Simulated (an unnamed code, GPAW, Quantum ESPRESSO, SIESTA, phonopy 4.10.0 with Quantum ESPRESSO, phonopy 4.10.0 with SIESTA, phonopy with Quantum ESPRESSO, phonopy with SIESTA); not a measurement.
## NaAl (Pm-3m): phonons from several programs

Wanted: supercells of NaAl (Pm-3m) of one size, with several sources of forces.

Method: DFT LDA, scalar-relativistic, plane waves, JTH PAW pseudopotentials (first level), in Quantum ESPRESSO 7.5.

Most raw output is cut from this account.

The structure was built from a prototype and need not be the compound's stable phase.

## Step 1: The structure

The structure is cubic, space group Pm-3m (No. 221). Conventional cell: a = 3.704 Å, b = 3.704 Å, c = 3.704 Å, α = 90.00°, β = 90.00°, γ = 90.00°. Nearest to Al lie 8 Na at 3.21 Å. Na has 8 Al at 3.21 Å nearest. Farther neighbours are not listed.

## Step 2: A first look

A cheap run with smearing and empty bands tells whether the crystal has a gap, which sets the smearing width and the k meshes later on.

This step: DFT LDA, scalar-relativistic, plane waves, PAW; PAW set soft_1 (unnamed code).

input.yaml

```yaml
crystal:
  lattice:
    - [3.70418324, 0.0, 0.0]
    - [0.0, 3.70418324, 0.0]
    - [0.0, 0.0, 3.70418324]
  atoms:
    - { symbol: Al, position: [0.0, 0.0, 0.0] }
    - { symbol: Na, position: [0.5, 0.5, 0.5] }
kpoints:
  mp_grid: { grid: [6, 6, 6] }
hamiltonian:
  xc: lda
  pseudopotentials: { kind: paw, paw: { folder: soft_1 }, xc_functional: pbe }
scf:
  occupations: { method: gaussian, width: 0.1 }
output:
  forces: true
  stress: true
  eigenvalues: true
```

Run with:

```bash
dft run input.yaml --threads 4 --pin off --max-ram 9216MiB --backend cpu --events-out ev --progress --plain --runs-dir out
```

Run time: 0.33 s. Hardware: 4 threads of Intel Xeon Platinum 8488C (Sapphire Rapids), shared host; peak memory 0.29 GiB.

Worked out from the results:

```yaml
pressure: -3.266 GPa
volume_per_atom: 25.41 Å³
gap_on_the_k_mesh: 0 eV
```

No gap opens on this mesh, so smearing is kept; the start stands at -3.3 GPa.

## Step 3: The level's own cell, Quantum ESPRESSO LDA

A level has its own equilibrium cell, which is sought here; levels that aren't relaxed below take the first one's cell. Plane waves with JTH PAW potentials: the basis doesn't move with the atoms and converges with the cutoff.

This step: DFT LDA, scalar-relativistic, plane waves, JTH PAW pseudopotentials (Quantum ESPRESSO 7.5).

relax.py

```python
import os
import numpy as np
from ase.io import read, write
from ase.calculators.espresso import Espresso, EspressoProfile
from ase.constraints import FixSymmetry
from ase.optimize import BFGS
from ase.filters import FrechetCellFilter

def calculator(label):
    return Espresso(profile=EspressoProfile(command='mpirun -n 4 pw.x -nk 4', pseudo_dir=os.path.abspath('pseudo')), directory=label,
                    pseudopotentials={'Al': 'Al.upf', 'Na': 'Na.upf'}, kpts=(12, 12, 12),
                    input_data=dict(ecutwfc=68.0, ecutrho=340.0, occupations='smearing', smearing='fd', degauss=0.00735, conv_thr=1e-10,
                                    mixing_beta=0.7, electron_maxstep=200, tprnfor=True, tstress=True))

atoms = read('POSCAR')
atoms.set_constraint(FixSymmetry(atoms, symprec=1e-3))
atoms.calc = calculator('relax')
opt = BFGS(FrechetCellFilter(atoms), trajectory='relax.traj')
if not opt.run(fmax=0.002, steps=80):
    raise RuntimeError('relaxation not converged')
print('cell', atoms.cell.cellpar().round(4), 'volume per atom', round(atoms.get_volume() / len(atoms), 4))
```

POSCAR

```
Al Na
 1.0000000000000000
     3.7041832399999999    0.0000000000000000    0.0000000000000000
     0.0000000000000000    3.7041832399999999    0.0000000000000000
     0.0000000000000000    0.0000000000000000    3.7041832399999999
 Al  Na 
   1   1
Direct
  0.0000000000000000  0.0000000000000000  0.0000000000000000
  0.5000000000000000  0.5000000000000000  0.5000000000000000
```

Run with:

```bash
python relax.py
```

Step by step:

```
step  energy less that of the first step (eV)  volume (Å³)
   1                                   0.0000        50.82
   2                                  -0.0100        50.29
   3                                  -0.0729        42.41
   4                                  -0.0770        43.96
   5                                  -0.0771        43.73
```

```
conventional cell, symmetrised  before  after   change
                         a (Å)   3.704  3.523   -4.9 %
                         b (Å)   3.704  3.523   -4.9 %
                         c (Å)   3.704  3.523   -4.9 %
              volume (Å³/atom)   25.41  21.87  -14.0 %
```

Final coordinates:

```xyz
2
Lattice="3.5232 0.0000 0.0000 0.0000 3.5232 0.0000 0.0000 0.0000 3.5232" Properties=species:S:1:pos:R:3 pbc="T T T"
Al    0.0000    0.0000    0.0000
Na    1.7616    1.7616    1.7616
```

Numbers from this step:

```yaml
volume_per_atom: 21.87 Å³
```

The cutoff is raised for this step, since the stress converges more slowly than the forces and a low one would shrink the cell.

## Step 4: Forces on displaced supercells, Quantum ESPRESSO LDA (own cell)

Moving one atom of a 2×2×2 supercell by 0.02 Å and reading all forces gives a row of force constants; symmetry keeps the number of cells small.

forces.py

```python
import os
import numpy as np
from ase.io import read, write
from ase.calculators.espresso import Espresso, EspressoProfile
from glob import glob

def calculator(label):
    return Espresso(profile=EspressoProfile(command='mpirun -n 4 pw.x -nk 4', pseudo_dir=os.path.abspath('pseudo')), directory=label,
                    pseudopotentials={'Al': 'Al.upf', 'Na': 'Na.upf'}, kpts=(5, 5, 5),
                    input_data=dict(ecutwfc=50.0, ecutrho=250.0, occupations='smearing', smearing='fd', degauss=0.00735, conv_thr=1e-10,
                                    mixing_beta=0.7, electron_maxstep=200, tprnfor=True, tstress=False))

forces = []
for name in sorted(glob('POSCAR-*')):
    atoms = read(name, format='vasp')
    atoms.calc = calculator(name.replace('POSCAR', 'disp'))
    forces.append(atoms.get_forces())
    print(name, 'energy', round(atoms.get_potential_energy(), 6), 'eV  largest force', round(float(abs(forces[-1]).max()), 5), 'eV/A', flush=True)
np.save('forces.npy', np.array(forces))
```

POSCAR

```
Al Na
 1.0000000000000000
     3.5232218999999980    0.0000000000000000    0.0000000000000000
     0.0000000000000000    3.5232218999999980    0.0000000000000000
     0.0000000000000000    0.0000000000000000    3.5232218999999980
 Al  Na 
   1   1
Direct
  0.0000000000000000  0.0000000000000000  0.0000000000000000
  0.5000000000000000  0.5000000000000000  0.5000000000000000
```

displace.py

```python
import phonopy
from phonopy.interface.calculator import read_crystal_structure, write_supercells_with_displacements

cell, info = read_crystal_structure('POSCAR', interface_mode='vasp')
ph = phonopy.Phonopy(cell, supercell_matrix=[2, 2, 2], primitive_matrix='P')
ph.generate_displacements(distance=0.02)
write_supercells_with_displacements('vasp', ph.supercell, ph.supercells_with_displacements)
ph.save('phonopy_disp.yaml')
print(len(ph.supercells_with_displacements), 'displaced supercells of', len(ph.supercell), 'atoms')
```

Run with:

```bash
python displace.py
python forces.py
```

The largest force components lie between 0.034 and 0.055 eV/Å. The forces are taken at 50 Ry, well under the cutoff of the relaxation, so they carry a larger basis error.

## Step 5: From forces to phonons, Quantum ESPRESSO LDA (own cell)

Forces over shifts give the constants, symmetry fills in the rest, and the drift of the forces is removed so that the acoustic modes vanish at Γ. Only wavevectors that fit the supercell are exact.

phonons.py

```python
import numpy as np
import phonopy

ph = phonopy.load('phonopy_disp.yaml', produce_fc=False, is_nac=False)
f = np.load('forces.npy')
ph.forces = f - f.mean(axis=1, keepdims=True)
ph.produce_force_constants()
ph.symmetrize_force_constants()
ph.run_mesh([2, 2, 2], is_gamma_center=True)
for q, w, x in zip(ph.mesh.qpoints, ph.mesh.weights, ph.mesh.frequencies):
    print('q', np.round(q, 4), 'weight', w, 'THz', np.round(x, 3))
ph.run_mesh([15, 15, 15], is_gamma_center=True)
ph.run_thermal_properties(temperatures=[100, 300], cutoff_frequency=0.05)
for t, F, S, C in zip(*ph.thermal_properties.thermal_properties):
    print(f'T {t:.0f} K  F {F:.3f} kJ/mol  S {S:.3f} J/K/mol  Cv {C:.3f} J/K/mol')
```

Run with:

```bash
python phonons.py
```

Worked out from the results:

- share of modes beyond 3i cm⁻¹ on the dense interpolated mesh: 0.1844
- lowest frequency on the path: -111.2 cm⁻¹
- highest optical zone-centre mode (no LO-TO term): 228.9 cm⁻¹
- lowest optical zone-centre mode: 228.9 cm⁻¹
- lowest mode on the q mesh (acoustic ones at the zone centre apart): -111.2 cm⁻¹

No LO-TO term; unit eigenvectors of the mass-weighted matrix. Modes at Γ, with each element's share of the kinetic energy:

```
mode  frequency (cm⁻¹)  symmetry  Al %  Na %
   1               0.0       T1u    54    46
   2               0.0       T1u    54    46
   3               0.0       T1u    54    46
   4             228.9       T1u    46    54
   5             228.9       T1u    46    54
   6             228.9       T1u    46    54
```

Displacements in mode 4 (228.9 cm⁻¹), the largest set to 1:
```
Al1  0.00 -0.85  0.00
Na2  0.00  1.00  0.00
```

Frequencies (cm⁻¹) at each irreducible wavevector; negative means imaginary. Frequencies by wavevector:

```
 q (fractions)  star  mode 1  mode 2  mode 3  mode 4  mode 5  mode 6
         0 0 0     1       0       0       0   228.9   228.9   228.9
      -0.5 0 0     3   32.11     167     167   167.2   167.2   190.4
   -0.5 -0.5 0     3  -111.2  -111.2   165.3   179.2   237.8   237.8
-0.5 -0.5 -0.5     1   98.56   98.56   98.56   193.5   193.5   193.5
```

Phonopy, no LO-TO term. The phonon branches at the labelled points (cm⁻¹):

```csv
point,branch 1,branch 2,branch 3,branch 4,branch 5,branch 6
Γ,0,0,0,229,229,229
halfway,39,92,92,208,213,213
X,32,167,167,167,167,190
halfway,-89,57,166,173,211,226
M,-111,-111,165,179,238,238
halfway,-78,121,122,181,202,231
Γ,0,0,0,229,229,229
halfway,57,57,100,199,215,215
R,99,99,99,194,194,194
halfway,-79,68,138,181,211,227
X,32,167,167,167,167,190
jump to R,99,99,99,194,194,194
halfway,-58,-58,145,180,222,222
M,-111,-111,165,179,238,238
```

The phonon density of states has structure finer than the step of the table below, so its rows give means over 10 cm⁻¹, whole bins alone (the curve runs from -121 to 255 cm⁻¹). Peaks (cm⁻¹: height): Al -66.4: 0.0158, -49.9: 0.0122, 82.4: 0.00961, 113.1: 0.0141, 134.4: 0.0208, 176.9: 0.0131, 226.5: 0.0267; Na 181.6: 0.0368, 226.5: 0.0549.

Phonopy on the run's constants, 17x17x17 mesh, Gaussian sigma 2.7 cm-1. The phonon density of states by wavenumber; means over each step; values in 1/cm⁻¹/cell:

```
wavenumber (cm⁻¹)       Al       Na
             -110  0.00235   8.6e-4
             -100  0.00717  0.00260
              -90   0.0101  0.00356
              -80   0.0130  0.00458
              -70   0.0136  0.00471
              -60  0.00893  0.00339
              -50   0.0104  0.00378
              -40  0.00474  0.00208
              -30  0.00434  0.00176
              -20  0.00417  0.00166
              -10  0.00151   5.2e-4
                0  0.00105   3.8e-4
               10  0.00195   6.4e-4
               20  0.00288   9.8e-4
               30  0.00337  0.00113
               40  0.00317  0.00130
               50  0.00454  0.00179
               60  0.00727  0.00276
               70  0.00672  0.00278
               80  0.00794  0.00346
               90  0.00764  0.00329
              100  0.00820  0.00324
              110   0.0125  0.00466
              120   0.0118  0.00369
              130   0.0184  0.00565
              140   0.0145  0.00515
              150   0.0102  0.00488
              160  0.00888  0.00802
              170  0.00648   0.0129
              180   0.0117   0.0341
              190  0.00923   0.0299
              200  0.00952   0.0235
              210   0.0131   0.0313
              220   0.0186   0.0410
              230   0.0182   0.0392
              240  0.00189  0.00479
```

The thermal lines of the log leave the imaginary modes out and are not taken as results.

The lowest mode on the 2×2×2 mesh, acoustic ones at Γ apart, is imaginary, 111i cm⁻¹.

## Step 6: Relaxing the cell, SIESTA LDA DZ

A level has its own equilibrium cell, which is sought here; levels that aren't relaxed below take the first one's cell. Strictly confined atomic orbitals (DZ) keep the basis small; forces then carry an error of the basis and a ripple from the real-space grid.

This step: DFT LDA, numerical atomic orbitals (DZ), PseudoDojo norm-conserving pseudopotentials converted to PSML (SIESTA 5.4.2).

relax.py

```python
import os
import numpy as np
from ase.io import read, write
from ase.units import Rydberg
from ase.calculators.siesta import Siesta
from ase.calculators.siesta.parameters import Species
from ase.constraints import FixSymmetry
from ase.optimize import BFGS
from ase.filters import FrechetCellFilter

def calculator(label):
    return Siesta(label='siesta', directory=label, command='mpirun -n 4 siesta < PREFIX.fdf > PREFIX.out', xc='PW92', basis_set='DZ',
                  energy_shift=0.02 * Rydberg, mesh_cutoff=800 * Rydberg, spin='non-polarized', pseudo_path=os.path.abspath('pseudo'), symlink_pseudos=True,
                  species=[Species(symbol=e, basis_set='DZ', pseudopotential=e + '.psml') for e in ['Al', 'Na']],
                  fdf_arguments={'kgrid.MonkhorstPack': ['12 0 0 0.0', '0 12 0 0.0', '0 0 12 0.0'], 'SCF.DM.Tolerance': 1e-6, 'MaxSCFIterations': 200, 'SCF.MustConverge': True,
                                 'ElectronicTemperature': '0.1 eV', 'SCF.Mixer.Weight': 0.2, 'SCF.Mixer.History': 8, 'Diag.ParallelOverK': True,
                                 'Grid.CellSampling': ['0.5 0.5 0.0', '0.5 0.0 0.5', '0.0 0.5 0.5']})

atoms = read('POSCAR')
atoms.set_constraint(FixSymmetry(atoms, symprec=1e-3))
atoms.calc = calculator('relax')
opt = BFGS(FrechetCellFilter(atoms), trajectory='relax.traj')
if not opt.run(fmax=0.002, steps=80):
    raise RuntimeError('relaxation not converged')
print('cell', atoms.cell.cellpar().round(4), 'volume per atom', round(atoms.get_volume() / len(atoms), 4))
```

POSCAR is that of step 4.

Run with:

```bash
python relax.py
```

Step by step:

| step | energy less that of the first step (eV) | volume (Å³) |
| --- | --- | --- |
| 1 | 0.0000 | 43.73 |
| 2 | -0.0060 | 43.37 |
| 3 | -0.0259 | 40.50 |
| 4 | -0.0266 | 40.96 |
| 5 | -0.0266 | 40.93 |

| conventional cell, symmetrised | before | after | change |
| --- | --- | --- | --- |
| a (Å) | 3.523 | 3.446 | -2.2 % |
| b (Å) | 3.523 | 3.446 | -2.2 % |
| c (Å) | 3.523 | 3.446 | -2.2 % |
| volume (Å³/atom) | 21.87 | 20.47 | -6.4 % |

Final coordinates:

```
Al Na
1.0
     3.44633    0.00000    0.00000
     0.00000    3.44633    0.00000
     0.00000    0.00000    3.44633
Al Na
1 1
Direct
  0.00000 0.00000 0.00000
  0.50000 0.50000 0.50000
```

Worked out from the results:

```
volume per atom : 20.47 Å³
```

Its volume is 6.4 % below that of the first level, more than one functional should allow: the basis or the potentials of one of the two are at fault.

## Step 7: Displaced cells, SIESTA LDA DZ (own cell)

forces.py

```python
import os
import numpy as np
from ase.io import read, write
from ase.units import Rydberg
from ase.calculators.siesta import Siesta
from ase.calculators.siesta.parameters import Species
from glob import glob

def calculator(label):
    return Siesta(label='siesta', directory=label, command='mpirun -n 4 siesta < PREFIX.fdf > PREFIX.out', xc='PW92', basis_set='DZ',
                  energy_shift=0.02 * Rydberg, mesh_cutoff=800 * Rydberg, spin='non-polarized', pseudo_path=os.path.abspath('pseudo'), symlink_pseudos=True,
                  species=[Species(symbol=e, basis_set='DZ', pseudopotential=e + '.psml') for e in ['Al', 'Na']],
                  fdf_arguments={'kgrid.MonkhorstPack': ['5 0 0 0.0', '0 5 0 0.0', '0 0 5 0.0'], 'SCF.DM.Tolerance': 1e-6, 'MaxSCFIterations': 200, 'SCF.MustConverge': True,
                                 'ElectronicTemperature': '0.1 eV', 'SCF.Mixer.Weight': 0.2, 'SCF.Mixer.History': 8, 'Diag.ParallelOverK': True,
                                 'Grid.CellSampling': ['0.5 0.5 0.0', '0.5 0.0 0.5', '0.0 0.5 0.5']})

forces = []
for name in sorted(glob('POSCAR-*')):
    atoms = read(name, format='vasp')
    atoms.calc = calculator(name.replace('POSCAR', 'disp'))
    forces.append(atoms.get_forces())
    print(name, 'energy', round(atoms.get_potential_energy(), 6), 'eV  largest force', round(float(abs(forces[-1]).max()), 5), 'eV/A', flush=True)
np.save('forces.npy', np.array(forces))
```

POSCAR

```
Al Na
 1.0000000000000000
     3.4463275000000011    0.0000000000000000    0.0000000000000000
     0.0000000000000000    3.4463275000000011    0.0000000000000000
     0.0000000000000000    0.0000000000000000    3.4463275000000011
 Al  Na 
   1   1
Direct
  0.0000000000000000  0.0000000000000000  0.0000000000000000
  0.5000000000000000  0.5000000000000000  0.5000000000000000
```

displace.py is that of step 4.

Run with:

```bash
python displace.py
python forces.py
```

Numbers from this step:

```
net force left over, by displaced cell : 7.90e-4, 9.00e-5 eV/Å
```

The largest force components lie between 0.055 and 0.084 eV/Å.

## Step 8: Force constants by phonopy, SIESTA LDA DZ (own cell)

phonons.py is that of step 5.

Run with:

```bash
python phonons.py
```

Worked out from the results:

```yaml
share_of_modes_beyond_3i_cm_minus1_on_the_dense_interpolated_mesh: 0.0944
lowest_frequency_on_the_path: -96.36 cm⁻¹
highest_optical_zone_centre_mode_no_lo_to_term: 268.4 cm⁻¹
lowest_optical_zone_centre_mode: 268.4 cm⁻¹
lowest_mode_on_the_q_mesh_acoustic_ones_at_the_zone_centre_apart: -96.36 cm⁻¹
```

No LO-TO term; unit eigenvectors of the mass-weighted matrix. Modes at Γ, with each element's share of the kinetic energy:

| mode | frequency (cm⁻¹) | symmetry | Al % | Na % |
| --- | --- | --- | --- | --- |
| 1 | 0.0 | T1u | 54 | 46 |
| 2 | 0.0 | T1u | 54 | 46 |
| 3 | 0.0 | T1u | 54 | 46 |
| 4 | 268.4 | T1u | 46 | 54 |
| 5 | 268.4 | T1u | 46 | 54 |
| 6 | 268.4 | T1u | 46 | 54 |

Frequencies (cm⁻¹) at each irreducible wavevector; negative means imaginary. Frequencies by wavevector:

```
 q (fractions)  star  mode 1  mode 2  mode 3  mode 4  mode 5  mode 6
         0 0 0     1       0       0       0   268.4   268.4   268.4
      -0.5 0 0     3   109.4   189.7   189.7   203.5   203.5   241.6
   -0.5 -0.5 0     3  -96.36  -96.36   198.2   204.4   294.4   294.4
-0.5 -0.5 -0.5     1   168.9   168.9   168.9   243.8   243.8   243.8
```

Phonopy, no LO-TO term. Phonon branches along the path, in cm⁻¹:

```csv
point,branch 1,branch 2,branch 3,branch 4,branch 5,branch 6
Γ,0,0,0,268,268,268
halfway,84,109,109,251,251,253
X,109,190,190,204,204,242
halfway,-52,92,197,201,261,278
M,-96,-96,198,204,294,294
halfway,-66,143,156,224,238,280
Γ,0,0,0,268,268,268
halfway,94,94,134,244,262,262
R,169,169,169,244,244,244
halfway,16,107,176,224,262,281
X,109,190,190,204,204,242
jump to R,169,169,169,244,244,244
halfway,76,76,188,222,277,277
M,-96,-96,198,204,294,294
```

The phonon density of states has structure finer than the step of the table below, so its rows give means over 10 cm⁻¹, whole bins alone (the curve runs from -106 to 313 cm⁻¹). Peaks (cm⁻¹: height): Al -71.7: 0.0066, -40.0: 0.00928, 23.2: 0.00698, 104.9: 0.0158, 131.2: 0.0124, 162.8: 0.0227, 270.9: 0.0170; Na 220.8: 0.0315, 273.5: 0.0388.

Phonopy on the run's constants, 17x17x17 mesh, Gaussian sigma 3.0 cm-1. The phonon density of states by wavenumber; means over each step; values in 1/cm⁻¹/cell:

```
wavenumber (cm⁻¹)       Al       Na
             -100   3.5e-4   1.4e-4
              -90  0.00277  0.00110
              -80  0.00406  0.00164
              -70  0.00570  0.00231
              -60  0.00528  0.00225
              -50  0.00422  0.00182
              -40  0.00777  0.00328
              -30  0.00432  0.00188
              -20  0.00370  0.00177
              -10  0.00137   6.8e-4
                0   5.8e-4   3.5e-4
               10  0.00202  0.00108
               20  0.00501  0.00222
               30  0.00491  0.00218
               40  0.00444  0.00196
               50  0.00481  0.00216
               60  0.00602  0.00251
               70  0.00736  0.00281
               80  0.00723  0.00304
               90  0.00726  0.00281
              100   0.0103  0.00414
              110   0.0120  0.00477
              120  0.00831  0.00357
              130   0.0111  0.00435
              140  0.00954  0.00340
              150   0.0120  0.00400
              160   0.0191  0.00439
              170   0.0186  0.00421
              180   0.0146  0.00315
              190   0.0119  0.00333
              200  0.00584  0.00573
              210  0.00468   0.0162
              220  0.00620   0.0287
              230  0.00657   0.0241
              240  0.00703   0.0211
              250  0.00796   0.0198
              260   0.0103   0.0247
              270   0.0159   0.0362
              280   0.0136   0.0326
              290  0.00514   0.0128
              300   3.1e-4   7.9e-4
```

The thermal lines of the log leave the imaginary modes out and are not taken as results.

The highest mode goes from 238 cm⁻¹ in the first level to 294 cm⁻¹, in a cell 6.4 % smaller, which alone would push it that way.

[end of part 1 of 2]

[Host names and launcher messages were left out of these logs when they were recorded.]

[Logs are printed without paths, hosts, clocks, repeated set-up lines and the standing remarks that a program may print on its own settings, such as how far it seeks lower states.]

[Hosts, paths, dates, database ids (printed as entryN), source tags and the programs' standing remarks are cut or masked in the printed files.]
